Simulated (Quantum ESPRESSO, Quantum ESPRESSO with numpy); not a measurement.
Computed results, one entry a study.

```
! title: GeBr2 (invented, fluorite type): band edges, effective masses and transport
! method: DFT PBE, scalar-relativistic, plane waves, PseudoDojo norm-conserving pseudopotentials
! program: Quantum ESPRESSO 7.5 and Quantum ESPRESSO with numpy post-processing
! settings of one run: cutoff 78 Ry, 6×6×6 k-mesh, fixed occupations, SCF threshold 1.00e-11 Ry
! cost: 8 runs, 3.5 min in all on 4 MPI ranks of Arm Neoverse V2, shared host (the runs of this entry)
! notes: The structure was built from a prototype and need not be the compound’s stable phase. Semilocal functionals usually give gaps that are too small, and light masses that are too light along with them. Spin–orbit coupling is left out, which can shift and split bands of the heavier elements. The structure was built on a prototype and is not known to exist; its stability against other structures was not tested. A zone-centre mode is imaginary: this structure is unstable and would distort.
! gap: 1.779 eV, indirect
! valence-band maximum: X
! conduction-band minimum: Γ–X at 0.50
! electron masses (mₑ): 0.281, 0.281, 1.03
! electron valleys: 6
! hole masses (mₑ): 0.342, 3.08, 3.08
! hole valleys: 3
! Seebeck coefficient at 300 K, n-type 1e19 cm⁻³ (x, y, z): -327, -327, -327 µV/K
! Seebeck coefficient at 300 K, p-type 1e19 cm⁻³ (x, y, z): 449, 449, 449 µV/K
CELL_PARAMETERS angstrom
0.00000 3.46542 3.46542
3.46542 0.00000 3.46542
3.46542 3.46542 0.00000
ATOMIC_POSITIONS crystal
Ge 0.00000 0.00000 0.00000
Br 0.25000 0.25000 0.25000
Br 0.75000 0.75000 0.75000
```

[Launcher and loader lines and one remark on files are left out of these logs.]

[Logs are printed without paths, hosts, clocks, repeated set-up lines and the standing remarks that a program may print on its own settings, such as how far it seeks lower states.]

[Hosts, paths, dates, database ids (printed as entryN), source tags and the programs' standing remarks are cut or masked in the printed files.]
